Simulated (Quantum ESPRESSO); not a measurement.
# Mo(100), 5 layers: cutoff convergence, part 2 of 4

Aim: how far one choice must go before the vacuum level and the energy of Mo(100), 5 layers stand still, and what it costs.

Quantum ESPRESSO 7.5; plane-wave DFT, PBE, GBRV ultrasoft pseudopotentials.

So far. Step 2 (Self-consistent run: ecutwfc 60 Ry, ecutrho 300 Ry): Inside the slab this potential holds the local part of the pseudopotentials, which can be repulsive at the nuclei; only its value in the vacuum has a meaning of its own.

## (3) SCF with pw.x: ecutwfc 50 Ry, ecutrho 250 Ry

Input file c1.in:

```
&control
  prefix = 'c1'
  outdir = './out'
  pseudo_dir = './pseudo'
  calculation = 'scf'
  tprnfor = .true.
/
&system
  ibrav = 0
  nat = 5
  ntyp = 1
  ecutwfc = 50
  ecutrho = 250
  occupations = 'smearing'
  smearing = 'mv'
  degauss = 0.02
  assume_isolated = 'esm'
  esm_bc = 'bc1'
/
&electrons
  conv_thr = 1e-07
  mixing_beta = 0.4
  electron_maxstep = 120
  mixing_mode = 'local-TF'
/
ATOMIC_SPECIES
  Mo  95.9500  mo_pbe_v1.uspp.F.UPF
CELL_PARAMETERS angstrom
  3.15000000000000 0.00000000000000 0.00000000000000
  0.00000000000000 3.15000000000000 0.00000000000000
  0.00000000000000 0.00000000000000 22.30000000000000
ATOMIC_POSITIONS crystal
  Mo  0.000000000000 0.000000000000 -0.141255605381
  Mo  0.500000000000 0.500000000000 -0.070627802691
  Mo  0.000000000000 0.000000000000 0.000000000000
  Mo  0.500000000000 0.500000000000 0.070627802691
  Mo  0.000000000000 0.000000000000 0.141255605381
K_POINTS automatic
  8 8 1 0 0 0
```

On the command line:

```console
> OMP_NUM_THREADS=1 mpirun -n 4 pw.x -nk 4 -in c1.in > c1.out
```

Log:

```text
[banner, memory and clock lines left out]
Program PWSCF v.7.5 starts
[...]
Message from routine setup:
[...]
number of electrons       =        70.00
     number of Kohn-Sham states=           42
     kinetic-energy cutoff     =      50.0000  Ry
     charge density cutoff     =     250.0000  Ry
[...]
number of k points=    15  Marzari-Vanderbilt smearing, width (Ry)=  0.0200
[...]
Dense  grid:    99445 G-vectors     FFT dimensions: (  30,  30, 216)
[...]
negative rho (up, down):  4.292E-03 0.000E+00
     Starting wfcs are   65 randomized atomic wfcs
[...]
negative rho (up, down):  1.383E-03 0.000E+00
[...]
estimated scf accuracy    <       3.35471468 Ry
[...]
negative rho (up, down):  2.519E-04 0.000E+00
[...]
estimated scf accuracy    <       1.06062299 Ry
[...]
negative rho (up, down):  8.743E-06 0.000E+00
[...]
estimated scf accuracy    <       0.46943846 Ry
[...]
negative rho (up, down):  1.555E-05 0.000E+00
[...]
estimated scf accuracy    <       0.34264589 Ry
[...]
negative rho (up, down):  2.108E-05 0.000E+00
[...]
estimated scf accuracy    <       0.25373744 Ry
[...]
negative rho (up, down):  8.146E-06 0.000E+00
[...]
estimated scf accuracy    <       0.28559266 Ry
[...]
negative rho (up, down):  1.678E-06 0.000E+00
[...]
estimated scf accuracy    <       0.17939273 Ry
[...]
negative rho (up, down):  2.372E-04 0.000E+00
[...]
estimated scf accuracy    <       0.06432773 Ry
[...]
negative rho (up, down):  3.029E-03 0.000E+00
[...]
estimated scf accuracy    <       0.08614249 Ry
[...]
negative rho (up, down):  4.259E-03 0.000E+00
[...]
estimated scf accuracy    <       0.11611061 Ry
[...]
negative rho (up, down):  1.178E-02 0.000E+00
[...]
estimated scf accuracy    <       0.09223893 Ry
[...]
negative rho (up, down):  4.693E-03 0.000E+00
[...]
estimated scf accuracy    <       0.00904658 Ry
[...]
negative rho (up, down):  1.195E-02 0.000E+00
[...]
estimated scf accuracy    <       0.00633030 Ry
[...]
negative rho (up, down):  5.875E-03 0.000E+00
[...]
estimated scf accuracy    <       0.00071643 Ry
[...]
negative rho (up, down):  5.043E-03 0.000E+00
[...]
estimated scf accuracy    <       0.00427203 Ry
[...]
negative rho (up, down):  4.414E-03 0.000E+00
[...]
estimated scf accuracy    <       0.00217058 Ry
[...]
negative rho (up, down):  3.987E-03 0.000E+00
[...]
estimated scf accuracy    <       0.00087863 Ry
[...]
negative rho (up, down):  4.042E-03 0.000E+00
[...]
estimated scf accuracy    <       0.00002616 Ry
[...]
negative rho (up, down):  3.996E-03 0.000E+00
[...]
estimated scf accuracy    <       0.00015281 Ry
[...]
negative rho (up, down):  3.994E-03 0.000E+00
[...]
estimated scf accuracy    <       0.00008382 Ry
[...]
negative rho (up, down):  4.018E-03 0.000E+00
[...]
estimated scf accuracy    <       0.00005185 Ry
[...]
negative rho (up, down):  4.091E-03 0.000E+00
[...]
estimated scf accuracy    <       0.00000415 Ry
[...]
negative rho (up, down):  4.107E-03 0.000E+00
[...]
estimated scf accuracy    <       0.00002418 Ry
[...]
negative rho (up, down):  4.115E-03 0.000E+00
[...]
estimated scf accuracy    <       0.00001722 Ry
[...]
negative rho (up, down):  4.100E-03 0.000E+00
[...]
estimated scf accuracy    <       0.00000773 Ry
[...]
negative rho (up, down):  4.102E-03 0.000E+00
[...]
estimated scf accuracy    <       0.00000057 Ry
[...]
negative rho (up, down):  4.112E-03 0.000E+00
[...]
estimated scf accuracy    <       0.00000180 Ry
[...]
negative rho (up, down):  4.123E-03 0.000E+00
[...]
estimated scf accuracy    <       0.00000048 Ry
[...]
negative rho (up, down):  4.126E-03 0.000E+00
[...]
estimated scf accuracy    <       0.00000020 Ry
[...]
negative rho (up, down):  4.126E-03 0.000E+00
[...]
estimated scf accuracy    <       0.00000040 Ry
[...]
negative rho (up, down):  4.129E-03 0.000E+00
[...]
the Fermi energy is    -3.9732 ev
!    total energy              =    -696.38083315 Ry
     estimated scf accuracy    <       0.00000003 Ry
     smearing contrib. (-TS)   =      -0.00323981 Ry
     internal energy E=F+TS    =    -696.37759334 Ry
[...]
one-electron contribution =    8471.61259770 Ry
     hartree contribution      =   -4256.78184916 Ry
     xc contribution           =     -96.35924408 Ry
     ewald contribution        =   -4814.84909779 Ry
     convergence has been achieved in  31 iterations
     negative rho (up, down):  4.129E-03 0.000E+00
[...]
Total force =     0.103458     Total SCF correction =     0.000489
[...]
```

Wall time 70 s (4 MPI ranks of Intel Xeon 6975P-C (Granite Rapids), shared host); peak memory 0.64 GiB; 4.6 min of CPU time.

Numbers from this step:

| Property | Result |
| --- | --- |
| free energy | -9474.7439 eV |
| Fermi energy | -3.973 eV |
| vacuum line at the lower end of the cell, over the Fermi level | 3.973 eV |
| vacuum line at the upper end of the cell, over the Fermi level | 3.973 eV |

The program's own clock; routines nest. Time by routine:

```
     routine  wall time (s)  calls
       PWSCF          69.02      1
   electrons          66.44      1
     c_bands          46.32     31
     cegterg          40.72    124
       h_psi          26.97   1031
    vloc_psi          21.45   1031
        fftw          21.13  36016
     mix_rho           8.19     31
    sum_band           7.86     31
      calbec           3.67   1171
        ffts           3.47   3601
h_psi:calbec           2.82   1031
        newd           2.52     32
  add_vuspsi           2.46   1031
```

Counted from each run's own zero (the Fermi level), the vacuum level differs from the first run's by +38 meV.

## (4) Self-consistent run: ecutwfc 40 Ry, ecutrho 200 Ry

c2.in, as its differences from the input of step 3:

```diff
@@ -1,3 +1,3 @@
 &control
-  prefix = 'c1'
+  prefix = 'c2'
   outdir = './out'
@@ -11,4 +11,4 @@
   ntyp = 1
-  ecutwfc = 50
-  ecutrho = 250
+  ecutwfc = 40
+  ecutrho = 200
   occupations = 'smearing'
```

On the command line:

```console
> OMP_NUM_THREADS=1 mpirun -n 4 pw.x -nk 4 -in c2.in > c2.out
```

Log:

```text
[banner, memory and clock lines left out]
Program PWSCF v.7.5 starts
[...]
Message from routine setup:
[...]
number of electrons       =        70.00
     number of Kohn-Sham states=           42
     kinetic-energy cutoff     =      40.0000  Ry
     charge density cutoff     =     200.0000  Ry
[...]
number of k points=    15  Marzari-Vanderbilt smearing, width (Ry)=  0.0200
[...]
Dense  grid:    71213 G-vectors     FFT dimensions: (  27,  27, 192)
[...]
negative rho (up, down):  4.671E-03 0.000E+00
     Starting wfcs are   65 randomized atomic wfcs
[...]
negative rho (up, down):  1.672E-03 0.000E+00
[...]
estimated scf accuracy    <       3.38453289 Ry
[...]
negative rho (up, down):  3.423E-04 0.000E+00
[...]
estimated scf accuracy    <       1.08021816 Ry
[...]
negative rho (up, down):  4.882E-05 0.000E+00
[...]
estimated scf accuracy    <       0.47211749 Ry
[...]
negative rho (up, down):  2.429E-05 0.000E+00
[...]
estimated scf accuracy    <       0.35808353 Ry
[...]
negative rho (up, down):  2.441E-05 0.000E+00
[...]
estimated scf accuracy    <       0.26439835 Ry
[...]
negative rho (up, down):  2.336E-05 0.000E+00
[...]
estimated scf accuracy    <       0.26956437 Ry
[...]
negative rho (up, down):  1.145E-04 0.000E+00
[...]
estimated scf accuracy    <       0.37809034 Ry
[...]
negative rho (up, down):  1.855E-03 0.000E+00
[...]
estimated scf accuracy    <       0.33464870 Ry
[...]
negative rho (up, down):  1.782E-03 0.000E+00
[...]
estimated scf accuracy    <       1.27035729 Ry
[...]
negative rho (up, down):  3.352E-03 0.000E+00
[...]
estimated scf accuracy    <       1.26010826 Ry
[...]
negative rho (up, down):  6.286E-03 0.000E+00
[...]
estimated scf accuracy    <       1.96356447 Ry
[...]
negative rho (up, down):  1.052E-02 0.000E+00
[...]
estimated scf accuracy    <       4.02879332 Ry
[...]
negative rho (up, down):  4.489E-03 0.000E+00
[...]
estimated scf accuracy    <       0.00001271 Ry
[...]
negative rho (up, down):  4.492E-03 0.000E+00
[...]
estimated scf accuracy    <       0.00000686 Ry
[...]
negative rho (up, down):  4.502E-03 0.000E+00
[...]
estimated scf accuracy    <       0.00000123 Ry
[...]
negative rho (up, down):  4.475E-03 0.000E+00
[...]
estimated scf accuracy    <       0.00000263 Ry
[...]
negative rho (up, down):  4.461E-03 0.000E+00
[...]
estimated scf accuracy    <       0.00000153 Ry
[...]
negative rho (up, down):  4.477E-03 0.000E+00
[...]
estimated scf accuracy    <       0.00000053 Ry
[...]
negative rho (up, down):  4.500E-03 0.000E+00
[...]
estimated scf accuracy    <       0.00000129 Ry
[...]
negative rho (up, down):  4.526E-03 0.000E+00
[...]
estimated scf accuracy    <       0.00000014 Ry
[...]
negative rho (up, down):  4.522E-03 0.000E+00
[...]
estimated scf accuracy    <       0.00000029 Ry
[...]
negative rho (up, down):  4.521E-03 0.000E+00
[...]
the Fermi energy is    -3.9667 ev
!    total energy              =    -696.37628166 Ry
     estimated scf accuracy    <          1.2E-09 Ry
     smearing contrib. (-TS)   =      -0.00324073 Ry
     internal energy E=F+TS    =    -696.37304093 Ry
[...]
one-electron contribution =    8471.58761639 Ry
     hartree contribution      =   -4256.75155725 Ry
     xc contribution           =     -96.36000228 Ry
     ewald contribution        =   -4814.84909779 Ry
     convergence has been achieved in  49 iterations
     negative rho (up, down):  4.521E-03 0.000E+00
[...]
Total force =     0.103885     Total SCF correction =     0.000175
[...]
```

It took 74 s on 4 MPI ranks; peak memory 0.65 GiB.

Numbers from this step:

| Quantity | Value |
| --- | --- |
| free energy | -9474.6820 eV |
| Fermi energy | -3.967 eV |
| vacuum line at the lower end of the cell, over the Fermi level | 3.967 eV |
| vacuum line at the upper end of the cell, over the Fermi level | 3.967 eV |

The program's own clock; routines nest. Time by routine:

```
     routine  wall time (s)  calls
       PWSCF          73.63      1
   electrons          70.82      1
     c_bands          47.65     49
     cegterg          37.73    197
       h_psi           24.1   1439
    vloc_psi          18.59   1439
        fftw          18.46  53368
     mix_rho           8.97     49
    sum_band           8.92     49
        ffts           3.81   5941
      calbec           3.68   1651
        newd           3.42     50
h_psi:calbec            2.8   1439
  add_vuspsi           2.45   1439
```

Counted from each run's own zero (the Fermi level), the vacuum level differs from the first run's by +31 meV.

## (5) Self-consistent run: ecutwfc 34 Ry, ecutrho 170 Ry

c3.in, as its differences from the input of step 4:

```diff
@@ -1,3 +1,3 @@
 &control
-  prefix = 'c2'
+  prefix = 'c3'
   outdir = './out'
@@ -11,4 +11,4 @@
   ntyp = 1
-  ecutwfc = 40
-  ecutrho = 200
+  ecutwfc = 34
+  ecutrho = 170
   occupations = 'smearing'
```

On the command line:

```console
> OMP_NUM_THREADS=1 mpirun -n 4 pw.x -nk 4 -in c3.in > c3.out
```

Log:

```text
[banner, memory and clock lines left out]
Program PWSCF v.7.5 starts
[...]
Message from routine setup:
[...]
number of electrons       =        70.00
     number of Kohn-Sham states=           42
     kinetic-energy cutoff     =      34.0000  Ry
     charge density cutoff     =     170.0000  Ry
[...]
number of k points=    15  Marzari-Vanderbilt smearing, width (Ry)=  0.0200
[...]
Dense  grid:    56015 G-vectors     FFT dimensions: (  25,  25, 180)
[...]
negative rho (up, down):  8.186E-03 0.000E+00
     Starting wfcs are   65 randomized atomic wfcs
[...]
negative rho (up, down):  4.200E-03 0.000E+00
[...]
estimated scf accuracy    <       3.40615170 Ry
[...]
negative rho (up, down):  1.679E-03 0.000E+00
[...]
estimated scf accuracy    <       1.09503012 Ry
[...]
negative rho (up, down):  3.169E-04 0.000E+00
[...]
estimated scf accuracy    <       0.47617503 Ry
[...]
negative rho (up, down):  2.753E-04 0.000E+00
[...]
estimated scf accuracy    <       0.35946208 Ry
[...]
negative rho (up, down):  2.017E-04 0.000E+00
[...]
estimated scf accuracy    <       0.26776615 Ry
[...]
negative rho (up, down):  1.644E-04 0.000E+00
[...]
estimated scf accuracy    <       0.23648494 Ry
[...]
negative rho (up, down):  1.459E-04 0.000E+00
[...]
estimated scf accuracy    <       0.17331221 Ry
[...]
negative rho (up, down):  3.135E-04 0.000E+00
[...]
estimated scf accuracy    <       0.09681840 Ry
[...]
negative rho (up, down):  2.460E-04 0.000E+00
[...]
estimated scf accuracy    <       0.04234141 Ry
[...]
negative rho (up, down):  4.423E-03 0.000E+00
[...]
estimated scf accuracy    <       0.28440313 Ry
[...]
negative rho (up, down):  2.395E-02 0.000E+00
[...]
estimated scf accuracy    <       0.15191895 Ry
[...]
negative rho (up, down):  1.156E-02 0.000E+00
[...]
estimated scf accuracy    <       0.01873962 Ry
[...]
negative rho (up, down):  1.364E-02 0.000E+00
[...]
estimated scf accuracy    <       0.00330315 Ry
[...]
negative rho (up, down):  8.535E-03 0.000E+00
[...]
estimated scf accuracy    <       0.00327950 Ry
[...]
negative rho (up, down):  9.683E-03 0.000E+00
[...]
estimated scf accuracy    <       0.00907865 Ry
[...]
negative rho (up, down):  8.206E-03 0.000E+00
[...]
estimated scf accuracy    <       0.00080860 Ry
[...]
negative rho (up, down):  8.195E-03 0.000E+00
[...]
estimated scf accuracy    <       0.00194148 Ry
[...]
negative rho (up, down):  8.104E-03 0.000E+00
[...]
estimated scf accuracy    <       0.00078758 Ry
[...]
negative rho (up, down):  8.041E-03 0.000E+00
[...]
estimated scf accuracy    <       0.00031414 Ry
[...]
negative rho (up, down):  8.147E-03 0.000E+00
[...]
estimated scf accuracy    <       0.00015653 Ry
[...]
negative rho (up, down):  8.132E-03 0.000E+00
[...]
estimated scf accuracy    <       0.00003225 Ry
[...]
negative rho (up, down):  8.075E-03 0.000E+00
[...]
estimated scf accuracy    <       0.00000331 Ry
[...]
negative rho (up, down):  8.047E-03 0.000E+00
[...]
estimated scf accuracy    <       0.00000939 Ry
[...]
negative rho (up, down):  8.003E-03 0.000E+00
[...]
estimated scf accuracy    <       0.00001350 Ry
[...]
negative rho (up, down):  7.961E-03 0.000E+00
[...]
estimated scf accuracy    <       0.00000394 Ry
[...]
negative rho (up, down):  7.956E-03 0.000E+00
[...]
estimated scf accuracy    <       0.00000060 Ry
[...]
negative rho (up, down):  7.954E-03 0.000E+00
[...]
estimated scf accuracy    <       0.00000028 Ry
[...]
negative rho (up, down):  7.968E-03 0.000E+00
[...]
the Fermi energy is    -4.0066 ev
!    total energy              =    -696.37654332 Ry
     estimated scf accuracy    <       0.00000004 Ry
     smearing contrib. (-TS)   =      -0.00324255 Ry
     internal energy E=F+TS    =    -696.37330077 Ry
[...]
one-electron contribution =    8471.80350396 Ry
     hartree contribution      =   -4256.96751262 Ry
     xc contribution           =     -96.36019432 Ry
     ewald contribution        =   -4814.84909779 Ry
     convergence has been achieved in  28 iterations
     negative rho (up, down):  7.968E-03 0.000E+00
[...]
Total force =     0.103257     Total SCF correction =     0.001444
[...]
```

Elapsed: 33 s, on 4 MPI ranks; peak memory 0.45 GiB; 2.2 min of CPU time.

Read from the output:

* free energy: -9474.6855 eV
* Fermi energy: -4.007 eV
* vacuum line at the lower end of the cell, over the Fermi level: 4.007 eV
* vacuum line at the upper end of the cell, over the Fermi level: 4.007 eV

The program's own clock; routines nest. Time by routine:

```
     routine  wall time (s)  calls
       PWSCF          32.47      1
   electrons          29.85      1
     c_bands          20.46     28
     cegterg          17.77    112
       h_psi          11.91    821
        fftw            9.5  29508
    vloc_psi           9.47    821
    sum_band           3.75     28
     mix_rho            3.6     28
    init_run           2.36      1
        ffts           1.92   3092
      calbec           1.68    949
        newd            1.3     29
h_psi:calbec           1.25    821
```

Counted from each run's own zero (the Fermi level), the vacuum level differs from the first run's by +71 meV.

[end of part 2 of 4]

[Logs are printed without paths, hosts, clocks, repeated set-up lines and the standing remarks that a program may print on its own settings, such as how far it seeks lower states.]

[Hosts, paths, dates, database ids (printed as entryN), source tags and the programs' standing remarks are cut or masked in the printed files.]

[Maps of the electrostatic potential energy from the unnamed code leave out the sawtooth potential of an applied field or a dipole correction, so their vacuum need not be flat; planar profiles and work functions include it.]
